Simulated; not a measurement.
Computed results, one entry a study. Some values are withheld and marked by numbers in brackets.

**Lattice dynamics of (CaO)3(YN)1 [001] superlattice, started as rocksalt type**

The structure is tetragonal, space group P4/mmm (No. 123). Conventional cell: a = 3.390 Å, b = 3.390 Å, c = 9.592 Å, α = 90.00°, β = 90.00°, γ = 90.00°. Nearest to Ca lie 5 O at 2.38 to 2.40 Å and 1 N at 2.42 Å. Nearest to Ca lie 6 O at 2.40 Å. N has 4 Y at 2.40 Å and 2 Ca at 2.42 Å nearest. Nearest to O lie 1 Y at 2.39 Å and 5 Ca at 2.40 Å. Nearest to O lie 6 Ca at 2.38 to 2.40 Å. Nearest to Y lie 2 O at 2.39 Å and 4 N at 2.40 Å. Farther neighbours and most contacts between anions are not listed.

| Item | Value |
| --- | --- |
| method | DFT PBEsol, scalar-relativistic, plane waves, PAW |
| program | unnamed code |
| settings of one run | cutoff 420 eV, 8×8×4 k-mesh, fixed occupations |
| cost | 1 run, 7.3 min in all on 8 threads of Arm Neoverse N1, shared host (the runs of this entry) |
| notes | The structure was built from a prototype and need not be the compound’s stable phase. The program’s warnings: field response mesh resolution. With the field response the log warns that the k mesh is coarse for the force constants too, so the frequencies may not be converged. In this run the field response is not settled by the k meshes in reach, so its dielectric tensor, Born charges and longitudinal modes are rough. The program warns that the Raman tensors are not converged in the k mesh, so the intensities are rough. The starting cell was built on a prototype and not taken from a measurement, so the phase need not exist. These are harmonic frequencies at zero temperature: anharmonic shifts, linewidths and thermal expansion are left out. |
| space group (within 0.01 Å) | P4/mmm |
| volume per atom | 13.8 Å³ |
| gap on the k-mesh | 0.861 eV |
| highest optical mode at the zone centre (no LO-TO term) | [1] |
| top of the zone-centre spectrum with the field | 556 cm⁻¹ |
| lowest optical zone-centre mode | 128 cm⁻¹ |
| mean high-frequency dielectric constant | 5.58 |
| mean static dielectric constant | 31.6 |
| largest Born charge (third of the trace) | 4.08 e |
| imaginary modes at Γ (the only wavevector solved) | none |

**Question.** What are the withheld values?

[1] highest optical mode at the zone centre (no LO-TO term) ((CaO)3(YN)1 [001] superlattice, started as rocksalt type): 504 cm⁻¹. Without the field, the optical modes at Γ span 128 to 504 cm⁻¹.

[Hosts, paths, dates, database ids (printed as entryN), source tags and the programs' standing remarks are cut or masked in the printed files.]
